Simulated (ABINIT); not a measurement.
## Sn2TeSe (P4mm): Raman and infrared activity

It takes space group P4mm (No. 99, tetragonal). Conventional cell: a = 4.318 Å, b = 4.318 Å, c = 11.280 Å, α = 90.00°, β = 90.00°, γ = 90.00°. Nearest to Sn lie 1 Te at 2.88 Å and 4 Se at 3.05 Å. Nearest to Sn lie 1 Se at 2.65 Å and 4 Te at 3.07 Å. Te has 5 Sn at 2.88 to 3.07 Å nearest. Nearest to Se lie 5 Sn at 2.65 to 3.05 Å. Farther neighbours and most contacts between anions are not listed.

```
Sn Te Se
1.0
     4.31758    0.00000    0.00000
     0.00000    4.31758    0.00000
     0.00000    0.00000   11.27961
Sn Te Se
2 1 1
Direct
  0.50000 0.00000 0.38033
  0.00000 0.50000 0.60958
  0.50000 0.00000 0.63552
  0.00000 0.50000 0.37458
```

```
method                                                                                  : DFT LDA, scalar-relativistic, plane waves, HGH norm-conserving pseudopotentials
program                                                                                 : ABINIT 10.8.3
settings of one run                                                                     : cutoff 20 Ha, 6×6×2 k-mesh, nonlocal form Legendre, fixed occupations, q point (0, 0, 0), field response on, Raman on, tolvrs 1.00e-10
notes                                                                                   : The structure was built from a prototype and need not be the compound’s stable phase. Values taken over the cell’s volume include its vacuum. The program’s warnings: Pseudopotential file pspxc: 1, not equal TO input ixc: 7 
 and input ival=0 not equal disk file ival=10
. The field response is not converged in its k mesh. ε∞, the Born charges and what follows from them are probably not converged in the k mesh. These are harmonic frequencies at zero temperature: anharmonic shifts and linewidths and thermal expansion are left out. Spin-orbit coupling is left out, which can matter for the heavy elements here. The HGH files keep few electrons and have no core correction, which is cheap but rough for Sn.
space group after relaxation                                                            : P4mm
volume per atom                                                                         : 52.6 Å³
highest optical zone-centre mode (no LO-TO term)                                        : 188.3 cm⁻¹
lowest optical zone-centre mode                                                         : -50.2 cm⁻¹
highest mode moved by the LO-TO term (probably not converged in the k mesh)             : 189.4 cm⁻¹
mean high-frequency dielectric constant (probably not converged in the k mesh)          : 18.5
largest Born charge in size (third of the trace) (probably not converged in the k mesh) : 5.34 e
imaginary optical modes at the zone centre (no q mesh in this session)                  : yes
```

The largest Raman activity of Sn2TeSe (P4mm) lies at 188 cm⁻¹. At the LDA level the optical modes of Sn2TeSe (P4mm) at the zone centre (no LO-TO term) run from 50i to 188 cm⁻¹, so the structure is a saddle point, with 2 modes beyond 10i cm⁻¹ there.

Wall times in the study that this comes from, which may hold more runs than are used here (ABINIT, LDA, Sn2TeSe, 4 atoms), on shared hosts:

| run | k-mesh | cutoff | hardware | runs | wall time |
| --- | --- | --- | --- | --- | --- |
| single point | 4×4×2 | 20 Ha | 4 MPI ranks of Arm Neoverse V2 | 1 | 13 s |
| relax cell and atoms | 4×4×2 | 21 Ha | 4 MPI ranks of Arm Neoverse V2 | 1 | 3.9 min |
| relax cell and atoms | 6×6×2 | 26 Ha | 4 MPI ranks of Arm Neoverse V2 | 1 | 6.8 min |
| single point | 6×6×2 | 20 Ha | 4 MPI ranks of Arm Neoverse V2 | 1 | 9.3 s |
| non-self-consistent bands | 6×6×2 | 20 Ha | 4 MPI ranks of Arm Neoverse V2 | 1 | 9.4 s |
| zone-centre linear response | 6×6×2 | 20 Ha | 4 MPI ranks of Arm Neoverse V2 | 1 | 6.4 min |
| zone-centre analysis | 6×6×2 | 20 Ha | 1 thread of Arm Neoverse V2 | 2 | 0.63 s each |

Each time is that of one step. Some steps read the files of earlier runs, which need not all be listed here.

[Host names and launcher messages were left out of these logs when they were recorded.]

[Logs are printed without paths, hosts, clocks, repeated set-up lines and the standing remarks that a program may print on its own settings, such as how far it seeks lower states.]

[Hosts, paths, dates, database ids (printed as entryN), source tags and the programs' standing remarks are cut or masked in the printed files.]
